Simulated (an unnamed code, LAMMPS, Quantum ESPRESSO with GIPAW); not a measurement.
# Melt-quench, DFT and GIPAW on a model hydrous aluminosilicate glass

Wanted: shifts and quadrupolar couplings for each kind of site, and the spectra that follow. The system is a hydrous aluminosilicate glass of 33 atoms, Si4Al6H4O19.

## 1. Making the glass

A glass has no crystal structure to start from, so one is made by melting and cooling.

4 SiO2, 3 Al2O3 and 2 Li2O are placed at random in a cube, melted at 4000 K and cooled at 20 K/ps under a pair potential with partial charges, then annealed from 600 K and put through a short minimisation. The parameters are a working set for making starting structures, not a validated force field for this composition.

The input, glass.data:

```
glass

33 atoms
4 atom types

0 7.4047 xlo xhi
0 7.4047 ylo yhi
0 7.4047 zlo zhi

Masses

1 28.085 # Si
2 26.982 # Al
3 6.940 # Li
4 15.999 # O

Atoms # charge

1 1 2.4000 6.2880 5.9693 2.9195
2 1 2.4000 1.6926 1.6220 2.4322
3 1 2.4000 6.6814 4.5279 3.9991
4 1 2.4000 4.0186 6.3431 1.8537
5 2 1.8000 1.4156 3.5329 1.3255
6 2 1.8000 0.8386 5.6616 0.8446
7 2 1.8000 0.5526 2.4105 5.1276
8 2 1.8000 1.5810 0.5236 6.3078
9 2 1.8000 3.6945 1.5077 2.6233
10 2 1.8000 5.8395 7.1182 5.4037
11 3 0.6000 3.6222 4.5124 4.3788
12 3 0.6000 7.2880 3.5665 7.3355
13 3 0.6000 5.1933 0.0476 1.1438
14 3 0.6000 1.9822 5.1889 2.0981
15 4 -1.2000 3.3222 1.4927 0.9102
16 4 -1.2000 4.8767 4.6620 0.9077
17 4 -1.2000 4.7915 2.6760 6.6272
18 4 -1.2000 6.1253 2.6571 4.9798
19 4 -1.2000 2.9312 0.0683 3.7092
20 4 -1.2000 0.6127 5.3932 4.7565
21 4 -1.2000 1.3689 0.3159 1.0630
22 4 -1.2000 7.0830 5.3625 6.2731
23 4 -1.2000 3.8915 0.7591 6.7054
24 4 -1.2000 7.1867 2.6248 2.2832
[... 6 lines left out ...]
31 4 -1.2000 5.3313 5.9997 6.7194
32 4 -1.2000 3.0042 2.7088 5.5231
33 4 -1.2000 2.5773 5.7992 0.4653
```

The input, in.glass:

```
units metal
atom_style charge
boundary p p p
read_data glass.data
pair_style hybrid/overlay coul/dsf 0.25 8.0 pedone 5.5
pair_coeff * * coul/dsf
pair_coeff 1 1 pedone 0 1 1 20 # Si-Si
pair_coeff 1 2 pedone 0 1 1 20 # Si-Al
pair_coeff 1 3 pedone 0 1 1 20 # Si-Li
pair_coeff 1 4 pedone 0.340554 2.0067 2.1 1 # Si-O
pair_coeff 2 2 pedone 0 1 1 20 # Al-Al
pair_coeff 2 3 pedone 0 1 1 20 # Al-Li
pair_coeff 2 4 pedone 0.361581 1.900442 2.164818 0.9 # Al-O
pair_coeff 3 3 pedone 0 1 1 20 # Li-Li
pair_coeff 3 4 pedone 0.001114 3.429506 2.68136 1 # Li-O
pair_coeff 4 4 pedone 0.042395 1.379316 3.618701 22 # O-O
neigh_modify every 1 delay 0 check yes one 4000
minimize 1e-6 1e-6 300 3000
reset_timestep 0
timestep 0.001
velocity all create 4000 6231 mom yes rot yes
thermo_style custom step temp pe press vol density
thermo 5000
fix 1 all nvt temp 4000 4000 0.1
run 20000
unfix 1
timestep 0.002
thermo 7708
dump 1 all custom 18500 quench.dump id type xs ys zs
dump_modify 1 sort id
fix 2 all nvt temp 4000 300 0.1
run 92500
unfix 2
undump 1
thermo 2500
fix 3 all npt temp 600 300 0.1 iso 1.0 1.0 1.0
run 15000
unfix 3
fix 4 all box/relax iso 0.0
minimize 1e-10 1e-8 2000 20000
write_dump all custom final.dump id type xs ys zs modify sort id
```

On the command line:

```bash
$ lmp -in in.glass -log none -nocite
```

Numbers of over 12 decimals in the logs are rounded to 6 here.

The log of the run:

```text
LAMMPS
  orthogonal box = (0 0 0) to (7.4047 7.4047 7.4047)
  33 atoms
   Step          Temp          E_pair         E_mol          TotEng         Press
         0   0             -182.76558      0             -182.76558      232501.75
        84   0             -439.61913      0             -439.61913     -38419.916
Loop for 84 steps with 33 atoms
Minimization stats:
  Stopping criterion = linesearch alpha is zero
  Energy initial, next-to-last, final =
     -182.765584001936  -439.619126871827  -439.619126871827
   Step          Temp          PotEng         Press          Volume        Density
         0   4000          -439.61913      5108.3434      405.99661      2.4784487
      5000   4381.2024     -424.6522       27601.243      405.99661      2.4784487
     10000   4130.3887     -420.23709      63930.496      405.99661      2.4784487
     15000   3501.3217     -420.73478      4280.0056      405.99661      2.4784487
     20000   3639.9362     -418.22442      72535.73       405.99661      2.4784487
Loop for 20000 steps with 33 atoms
   Step          Temp          PotEng         Press          Volume        Density
     20000   3639.9362     -418.22442      72535.73       405.99661      2.4784487
     23124   3351.9621     -420.76265     -26327.941      405.99661      2.4784487
     30832   3860.0509     -424.41964      13642.85       405.99661      2.4784487
     38540   2805.0643     -426.90044      3613.7036      405.99661      2.4784487
     46248   2539.7963     -426.79229      30615.598      405.99661      2.4784487
     53956   2960.1042     -429.23352      14535.335      405.99661      2.4784487
     61664   2383.7459     -428.15697     -15011.659      405.99661      2.4784487
     69372   2194.6727     -432.93212     -17043.128      405.99661      2.4784487
     77080   1837.8498     -434.13672     -43005.01       405.99661      2.4784487
     84788   1128.79       -435.33141     -25932.588      405.99661      2.4784487
     92496   1123.6424     -436.31574      2521.2509      405.99661      2.4784487
    100204   896.6085      -436.52934     -3884.2335      405.99661      2.4784487
    107912   447.88616     -439.98935     -57099.053      405.99661      2.4784487
    112500   328.04106     -440.03573     -68303.395      405.99661      2.4784487
Loop for 92500 steps with 33 atoms
   Step          Temp          PotEng         Press          Volume        Density
    112500   328.04106     -440.03573     -68303.395      405.99661      2.4784487
    115000   696.06565     -439.57603      4131.4776      384.06173      2.62
    117500   534.81239     -440.37679      6344.8323      369.45387      2.7235924
    120000   385.33861     -440.5252       3025.6962      368.78611      2.728524
    122500   339.13698     -441.33142     -22036.512      377.50783      2.6654857
    125000   352.92333     -441.16885     -3608.0756      377.06846      2.6685917
    127500   344.10878     -441.76983     -3780.5504      372.94728      2.6980804
Loop for 15000 steps with 33 atoms
WARNING: Energy due to 1 extra global DOFs will be included in minimizer energies
   Step          Temp          PotEng         Press          Volume        Density
    127500   344.10878     -441.76983     -3780.5504      372.94728      2.6980804
    127643   344.10878     -442.52969      4137.8788      370.98854      2.7123257
Loop for 143 steps with 33 atoms
Minimization stats:
  Stopping criterion = energy tolerance
  Energy initial, next-to-last, final =
     -441.769826926733  -442.529685297183  -442.529685337337
```

After the quench: 4 Li replaced by H on a nearby anion, under-bonded ones first and one H each.

## 2. Relaxation by DFT

Shieldings move by ppm for hundredths of an ångström, so the atoms must first be relaxed by DFT. Cell and atoms are free. D3 dispersion is added for the weak contacts.

This step: DFT, PBE-D3(BJ), plane waves, PAW, scalar-relativistic, relaxation; PAW set soft_1 (unnamed code).

The input, input.yaml:

```yaml
crystal:
  lattice:
    - [7.1854421457, 0.0, 0.0]
    - [0.0, 7.1854421457, 0.0]
    - [0.0, 0.0, 7.1854421457]
  atoms:
    - { symbol: Si, position: [0.225772, 0.713349, 0.506356] }
    - { symbol: Si, position: [0.828309, 0.195067, 0.255719] }
    - { symbol: Si, position: [0.282599, 0.211278, 0.837819] }
    - { symbol: Si, position: [0.550257, 0.725421, 0.274984] }
    - { symbol: Al, position: [0.835085, 0.859934, 0.995415] }
    - { symbol: Al, position: [0.176178, 0.940962, 0.144333] }
    - { symbol: Al, position: [0.14759, 0.27975, 0.45696] }
    - { symbol: Al, position: [0.957961, 0.501235, 0.956255] }
    - { symbol: Al, position: [0.450691, 0.307611, 0.177648] }
    - { symbol: Al, position: [0.828571, 0.796522, 0.618743] }
    - { symbol: H, position: [0.41392, 0.130314, 0.559892] }
    - { symbol: H, position: [0.816131, 0.086836, 0.759923] }
    - { symbol: H, position: [0.386256, 0.937299, 0.897732] }
    - { symbol: H, position: [0.463917, 0.618138, 0.71455] }
    - { symbol: O, position: [0.382798, 0.709649, 0.654162] }
    - { symbol: O, position: [0.036408, 0.720055, 0.032934] }
    - { symbol: O, position: [0.629417, 0.77451, 0.078135] }
    - { symbol: O, position: [0.150328, 0.515381, 0.454962] }
    - { symbol: O, position: [0.913827, 0.212202, 0.459307] }
    - { symbol: O, position: [0.24049, 0.200572, 0.248487] }
    - { symbol: O, position: [0.853798, 0.379897, 0.136163] }
    - { symbol: O, position: [0.502872, 0.512276, 0.285371] }
    - { symbol: O, position: [0.092083, 0.323769, 0.86139] }
    - { symbol: O, position: [0.612894, 0.150216, 0.255625] }
    - { symbol: O, position: [0.05424, 0.837572, 0.552997] }
    - { symbol: O, position: [0.443872, 0.331606, 0.936016] }
    - { symbol: O, position: [0.327021, 0.816536, 0.307326] }
    - { symbol: O, position: [0.769469, 0.962249, 0.789958] }
    - { symbol: O, position: [0.686068, 0.801957, 0.429047] }
    - { symbol: O, position: [0.308786, 0.193458, 0.619566] }
    - { symbol: O, position: [0.933882, 0.024905, 0.149518] }
    - { symbol: O, position: [0.283356, 0.015308, 0.941635] }
    - { symbol: O, position: [0.819544, 0.59541, 0.769345] }
  symmetry: { detect: false }
kpoints:
  mp_grid: { grid: [2, 2, 2] }
scf:
  occupations: { method: fermi_dirac, width: 0.05 }
hamiltonian:
  xc: pbe
  dispersion: d3bj
  pseudopotentials: { kind: paw, paw: { folder: soft_1 } }
output:
  forces: true
  stress: true
relax:
  f_tol: 0.04
  max_steps: 150
  escape_saddle: false
  cell: { stress_tol: 0.4, fix: [] }
```

On the command line:

```bash
$ dft run input.yaml --threads 4 --pin off --max-ram 14336MiB --backend cpu --events-out ev --progress --plain --runs-dir out
```

The log of the run:

```text
Engine: dft, aarch64-unknown-linux-gnu
Pseudopotentials: kind: paw
Pseudopotential: Si, paw, valence charge 4, recommended cutoff 420 eV (normal), soft_1/Si.paw
Pseudopotential: Al, paw, valence charge 3, recommended cutoff 420 eV (normal), soft_1/Al.paw
Pseudopotential: H, paw, valence charge 1, recommended cutoff 420 eV (normal), soft_1/H.paw
Pseudopotential: O, paw, valence charge 6, recommended cutoff 420 eV (normal), soft_1/O.paw
Functional definition: PBE
  parameter kappa = 0.804
  parameter beta = 0.066725
  exchange = pbe_x(kappa = kappa, mu = beta*pi^2/3)
  correlation = pbe_c(beta = beta)
Crystal: 33 atoms, lattice volume = 370.989 Å³
Basis set: ecut = 420 eV, 7153 PW (Γ), exchange–correlation on 100×100×100 points (8 copies of the dense FFT grid, shifted against one another)
Bands: 109, of which v1, the nominal top of the filled ones, is band 76 counted from 1 (75 counted from 0)
Symmetry: 1 space group operations
k-points: 8
Non-local potential: Si, projectors of the file, l = 0: 2, l = 1: 2, l = 2: 1
Non-local potential: Al, projectors of the file, l = 0: 2, l = 1: 2, l = 2: 1
Non-local potential: H, projectors of the file, l = 0: 2, l = 1: 1
Non-local potential: O, projectors of the file, l = 0: 2, l = 1: 2, l = 2: 1
PAW form: soft (Blöchl's): semilocal exchange-correlation on the pseudo side does not see the compensation charge
PAW one-centre angular grid: Si, 110 points (default); XC on 64 Gauss nodes
PAW one-centre angular grid: Al, 110 points (default); XC on 64 Gauss nodes
PAW one-centre angular grid: H, 110 points (default); XC on 64 Gauss nodes
PAW one-centre angular grid: O, 110 points (default); XC on 64 Gauss nodes
Initial density: superposition of atomic densities (chi_scale 0.1, normalization cell, long waves kept (reshape's long-wave potential 0.08 eV rms))
Initial wavefunctions: pseudopotential atomic-orbital guess
Functional: x = pbe(κ = 0.804, μ = 0.219515), c = pbe(β = 0.066725)
SCF iter   1: F=—  HF=-16667.843830 eV  |F-HF|=—  |Δ(HF+E_count)|=         —  Δρ=1.38e-1  dr2=6.93e1  ethr=3.10e-3  ⟨swp⟩=6.0  Hψ=3944  notcnv=0  defer=68
preconditioner: auto → Resta (q_TF=auto, 2.351 Å⁻¹)  ε∞=2.8  [insulator: Δε(μ)=6.237 eV  Ē_g=17.931 eV  σ=0.050 eV  W_gap=1.00  n_scr=80 (ndim 8)  ℏωp=23.8 eV  f_vac=0.025  D(μ)=0.00/eV (n_scr^D=0)  ε∞_Penn≈2.8]
SCF iter   2: F=—  HF=-16648.629323 eV  |F-HF|=—  |Δ(HF+E_count)|=    1.92e1  Δρ=4.77e-2  dr2=4.87e0  ethr=3.10e-3  ⟨swp⟩=3.1  Hψ=1894  notcnv=0  defer=220
SCF iter   3: F=—  HF=-16647.804003 eV  |F-HF|=—  |Δ(HF+E_count)|=   8.25e-1  Δρ=2.31e-2  dr2=1.53e0  ethr=3.10e-3  ⟨swp⟩=2.0  Hψ=1052  notcnv=0  defer=220
SCF iter   4: F=—  HF=-16647.693707 eV  |F-HF|=—  |Δ(HF+E_count)|=   1.10e-1  Δρ=8.76e-3  dr2=2.15e-1  ethr=1.01e-3  ⟨swp⟩=3.8  Hψ=1213  notcnv=0  defer=220
SCF iter   5: F=—  HF=-16647.653059 eV  |F-HF|=—  |Δ(HF+E_count)|=   4.06e-2  Δρ=2.07e-3  dr2=1.48e-2  ethr=1.41e-4  ⟨swp⟩=2.8  Hψ=1624  notcnv=0  defer=215
SCF iter   6: F=—  HF=-16647.664584 eV  |F-HF|=—  |Δ(HF+E_count)|=   1.15e-2  Δρ=1.61e-3  dr2=7.10e-3  ethr=9.77e-6  ⟨swp⟩=2.4  Hψ=1322  notcnv=0  defer=215
SCF iter   7: F=—  HF=-16647.663738 eV  |F-HF|=—  |Δ(HF+E_count)|=   8.46e-4  Δρ=3.45e-4  dr2=4.47e-4  ethr=4.67e-6  ⟨swp⟩=2.0  Hψ=1265  notcnv=0  defer=215
SCF iter   8: F=—  HF=-16647.664029 eV  |F-HF|=—  |Δ(HF+E_count)|=   2.91e-4  Δρ=1.79e-4  dr2=9.03e-5  ethr=2.94e-7  ⟨swp⟩=2.1  Hψ=1266  notcnv=0  defer=215
SCF iter   9: F=—  HF=-16647.663286 eV  |F-HF|=—  |Δ(HF+E_count)|=   7.43e-4  Δρ=7.37e-5  dr2=1.50e-5  ethr=5.94e-8  ⟨swp⟩=2.2  Hψ=1342  notcnv=0  defer=215
SCF iter  10: F=—  HF=-16647.663290 eV  |F-HF|=—  |Δ(HF+E_count)|=   4.03e-6  Δρ=1.95e-5  dr2=1.20e-6  ethr=9.85e-9  ⟨swp⟩=2.2  Hψ=1252  notcnv=0  defer=215
[...]
Internal energy: -16651.446955 eV  (E = F + TS)
E sigma→0 (E₀):  -16651.446955 eV
Fermi energy:    5.000186 eV
--- Per-component energies (eV) ---
  E_band       = -632.641944
  E_kinetic    = 3636.752995
  E_local      = -9785.526901  (includes V_loc(G=0)·N_el)
  E_nonlocal   = 1144.952042
  E_hartree    = 3705.554248
  E_xc         = -1862.025459
  E_vxc        = -2166.214744  (∫ρ·V_xc dr)
  E_paw        = -7973.009536  (= ΣΔE_a)
  E_vpaw       = -873.726686  (= ΣTr[D̂ρ^β])
  E_aug_tail   = 0.011521  (compensation charges beyond the density's cutoff)
  E_ewald      = -5513.822745
  E_disp       = -4.333121  (pairwise vdW)
  E_smearing   = -0.000000  (= −TS)
  E_closure    = -0.000000  (closes the sum)
  Σ components = -16651.446955   (vs F -16651.446955, Δ=0.00e0)
--- Forces (eV/Å), atoms counted from 1 ---
  atom   1  Si     0.01590684    -0.01072994     0.00137839
  atom   2  Si    -0.01096634     0.01519534    -0.00036556
  atom   3  Si     0.01509026     0.01775076     0.01488545
  atom   4  Si     0.02181105    -0.01671737     0.00158555
  atom   5  Al     0.00281951    -0.01644804     0.00559879
  atom   6  Al    -0.00581433    -0.01377511     0.00446547
  atom   7  Al     0.01266533     0.00374582    -0.00934675
  atom   8  Al     0.00512335    -0.00284904     0.00027361
  atom   9  Al     0.00258218     0.00288385     0.00456131
  atom  10  Al    -0.00552412    -0.00291736    -0.00527149
  atom  11  H     -0.00330462    -0.00019985     0.00790148
  atom  12  H     -0.00271195     0.00143901    -0.00234900
  atom  13  H      0.00412933     0.00097893    -0.00488510
  atom  14  H     -0.00216418    -0.00277402    -0.00046493
[...]
atom  29  O      0.00714803     0.00265693     0.00638793
  atom  30  O     -0.00047866    -0.00021540    -0.00913448
  atom  31  O      0.00254376     0.00377479    -0.00221753
  atom  32  O     -0.00621777     0.00424167    -0.00211906
  atom  33  O     -0.00877470     0.00666481    -0.00547355
  max |Σ_I F_I| component: 2.56e-5 eV/Å
--- Stress (GPa, compression-positive) ---
        0.032535      -0.049798      -0.002837
       -0.049799       0.013284       0.010187
       -0.002834       0.010186      -0.013621
  P = ⅓ Tr σ = 0.0107 GPa (0.107 kbar)
--- Relaxed structure (21 steps of the walk, 19 accepted, 2 SCFs on fresh bases) ---
  F+E_penalty+E_count = -16651.44695514 eV   max|allowed force component| = 2.911e-2 eV/Å   (the final SCF, on the basis selected at the relaxed cell)
  cell:  # Å, volume = 385.6605 Å³
    - [7.515454, -0.278792, 0.076479]
    - [-0.278792, 7.298735, 0.144766]
    - [0.076479, 0.144766, 7.044506]
  atoms:
    - { symbol: Si, position: [0.226644, 0.718716, 0.494222] }
    - { symbol: Si, position: [0.827520, 0.189433, 0.260477] }
    - { symbol: Si, position: [0.289682, 0.228424, 0.860001] }
    - { symbol: Si, position: [0.545898, 0.701132, 0.264433] }
    - { symbol: Al, position: [0.840765, 0.840049, 0.977733] }
    - { symbol: Al, position: [0.138755, 0.935242, 0.188815] }
    - { symbol: Al, position: [0.157329, 0.282265, 0.444324] }
    - { symbol: Al, position: [0.983443, 0.513478, 0.966818] }
    - { symbol: Al, position: [0.476041, 0.274092, 0.188645] }
    - { symbol: Al, position: [0.848286, 0.784765, 0.588616] }
    - { symbol: H, position: [0.424027, 0.150402, 0.572391] }
    - { symbol: H, position: [0.844927, 0.094914, 0.699137] }
    - { symbol: H, position: [0.261077, 0.912017, 0.847212] }
    - { symbol: H, position: [0.424650, 0.708566, 0.739335] }
    - { symbol: O, position: [0.324385, 0.774533, 0.695456] }
    - { symbol: O, position: [0.036134, 0.727094, 0.080964] }
    - { symbol: O, position: [0.622548, 0.775055, 0.059720] }
    - { symbol: O, position: [0.160371, 0.510280, 0.488111] }
    - { symbol: O, position: [0.934145, 0.202563, 0.460677] }
    - { symbol: O, position: [0.251584, 0.167518, 0.253724] }
    - { symbol: O, position: [0.849957, 0.377896, 0.130970] }
    - { symbol: O, position: [0.473050, 0.488156, 0.280045] }
    - { symbol: O, position: [0.138069, 0.367243, 0.876642] }
    - { symbol: O, position: [0.618087, 0.136388, 0.309522] }
    - { symbol: O, position: [0.059580, 0.847776, 0.461958] }
    - { symbol: O, position: [0.481845, 0.283338, 0.939500] }
    - { symbol: O, position: [0.348233, 0.804116, 0.305268] }
    - { symbol: O, position: [0.819758, 0.968930, 0.750504] }
    - { symbol: O, position: [0.672210, 0.744905, 0.442378] }
    - { symbol: O, position: [0.314030, 0.197473, 0.622220] }
    - { symbol: O, position: [0.916440, 0.024325, 0.140985] }
    - { symbol: O, position: [0.226972, 0.010009, 0.935145] }
    - { symbol: O, position: [0.867947, 0.640149, 0.792325] }
[key lines of the parts left out:]
SCF converged after 4 iterations
Free energy (F): -16651.446955 eV
```

The job ended after 2 min (4 threads of Arm Neoverse V1, shared host; peak memory 1.2 GiB; 7.8 min of CPU time).

Step by step (22 of 23):

| step | energy less that of the first step (eV) | largest force component (eV/Å) | pressure (GPa) | volume (Å³) |
| --- | --- | --- | --- | --- |
| 1 | 0.0000 | 6.4240 | 8.92 | 370.99 |
| 2 | -1.6969 | 3.8802 | 4.63 | 375.02 |
| 3 | -2.8755 | 0.8413 | -0.43 | 382.32 |
| 4 | -3.1109 | 0.6764 | -0.89 | 381.14 |
| 5 | -3.2815 | 0.9445 | -0.92 | 381.19 |
| 6 | -3.4030 | 0.6000 | -0.06 | 380.62 |
| 7 | -3.4939 | 0.4994 | -0.23 | 384.32 |
| 8 | -3.5581 | 0.5105 | -0.08 | 384.93 |
| 9 | -3.5922 | 0.7271 | -0.03 | 385.05 |
| 10 | -3.6393 | 0.1570 | 0.22 | 384.45 |
| 11 | -3.6308 | 0.4116 | -0.09 | 382.52 |
| 13 | -3.6692 | 0.2680 | -0.01 | 384.10 |
| 14 | -3.6817 | 0.0977 | 0.10 | 383.71 |
| 15 | -3.6830 | 0.0718 | -0.08 | 384.17 |
| 16 | -3.6872 | 0.1023 | 0.03 | 383.01 |
| 17 | -3.6895 | 0.0314 | 0.00 | 383.21 |
| 18* | -3.7726 | 0.0319 | 0.33 | 383.21 |
| 19 | -3.7754 | 0.0514 | -0.03 | 384.97 |
| 20 | -3.7728 | 0.1685 | 0.01 | 385.30 |
| 21 | -3.7762 | 0.0403 | -0.02 | 385.62 |
| 22 | -3.7768 | 0.0295 | 0.00 | 385.66 |
| 23* | -3.7837 | 0.0291 | 0.01 | 385.66 |

Relaxation steps marked * repeat the geometry before them on a plane-wave basis chosen anew for their cell, so energy and pressure can jump there. Other such steps can lie between the rows shown. Relaxation steps 11, 20 were tried and not accepted.

| cell as run | before | after | change |
| --- | --- | --- | --- |
| a (Å) | 7.185 | 7.521 | +4.7 % |
| b (Å) | 7.185 | 7.305 | +1.7 % |
| c (Å) | 7.185 | 7.046 | -1.9 % |
| α (°) | 90.00 | 87.71 | -2.5 % |
| β (°) | 90.00 | 88.84 | -1.3 % |
| γ (°) | 90.00 | 94.30 | +4.8 % |
| volume (Å³/atom) | 11.24 | 11.69 | +4.0 % |

The atoms that moved most (Å, as changes of fractional coordinates times the final cell):

| atom | dx | dy | dz | length |
| --- | --- | --- | --- | --- |
| H13 | -0.938 | -0.157 | -0.369 | 1.020 |
| H14 | -0.318 | 0.675 | 0.185 | 0.768 |
| O15 | -0.454 | 0.496 | 0.296 | 0.734 |
| O25 | 0.030 | 0.060 | -0.639 | 0.643 |
| O33 | 0.353 | 0.316 | 0.172 | 0.504 |
| H12 | 0.210 | 0.042 | -0.425 | 0.476 |
| O26 | 0.299 | -0.362 | 0.020 | 0.470 |
| O23 | 0.335 | 0.307 | 0.117 | 0.469 |

Final coordinates:

```
Si Al H O
1.0
     7.51545   -0.27879    0.07648
    -0.27879    7.29874    0.14477
     0.07648    0.14477    7.04451
Si Al H O
4 6 4 19
Direct
  0.22664 0.71872 0.49422
  0.82752 0.18943 0.26048
  0.28968 0.22842 0.86000
  0.54590 0.70113 0.26443
  0.84077 0.84005 0.97773
  0.13876 0.93524 0.18881
  0.15733 0.28227 0.44432
  0.98344 0.51348 0.96682
  0.47604 0.27409 0.18864
  0.84829 0.78477 0.58862
  0.42403 0.15040 0.57239
  0.84493 0.09491 0.69914
  0.26108 0.91202 0.84721
  0.42465 0.70857 0.73934
  0.32438 0.77453 0.69546
  0.03613 0.72709 0.08096
  0.62255 0.77506 0.05972
  0.16037 0.51028 0.48811
  0.93415 0.20256 0.46068
  0.25158 0.16752 0.25372
  0.84996 0.37790 0.13097
  0.47305 0.48816 0.28004
  0.13807 0.36724 0.87664
  0.61809 0.13639 0.30952
  0.05958 0.84778 0.46196
  0.48185 0.28334 0.93950
  0.34823 0.80412 0.30527
  0.81976 0.96893 0.75050
  0.67221 0.74491 0.44238
  0.31403 0.19747 0.62222
  0.91644 0.02432 0.14099
  0.22697 0.01001 0.93515
  0.86795 0.64015 0.79233
```

[end of part 1 of 3]

[Banner, clock, file and message-heading lines were taken out of the pw.x and gipaw.x logs.]

[Logs are printed without paths, hosts, clocks, repeated set-up lines and the standing remarks that a program may print on its own settings, such as how far it seeks lower states.]

[Hosts, paths, dates, database ids (printed as entryN), source tags and the programs' standing remarks are cut or masked in the printed files.]

[Where a shifted k mesh is named, it is that of the shielding runs; field gradients and relaxations by the unnamed code can have run on the unshifted mesh.]

[This study's Quantum ESPRESSO runs used a patched development version (8.0dev).]
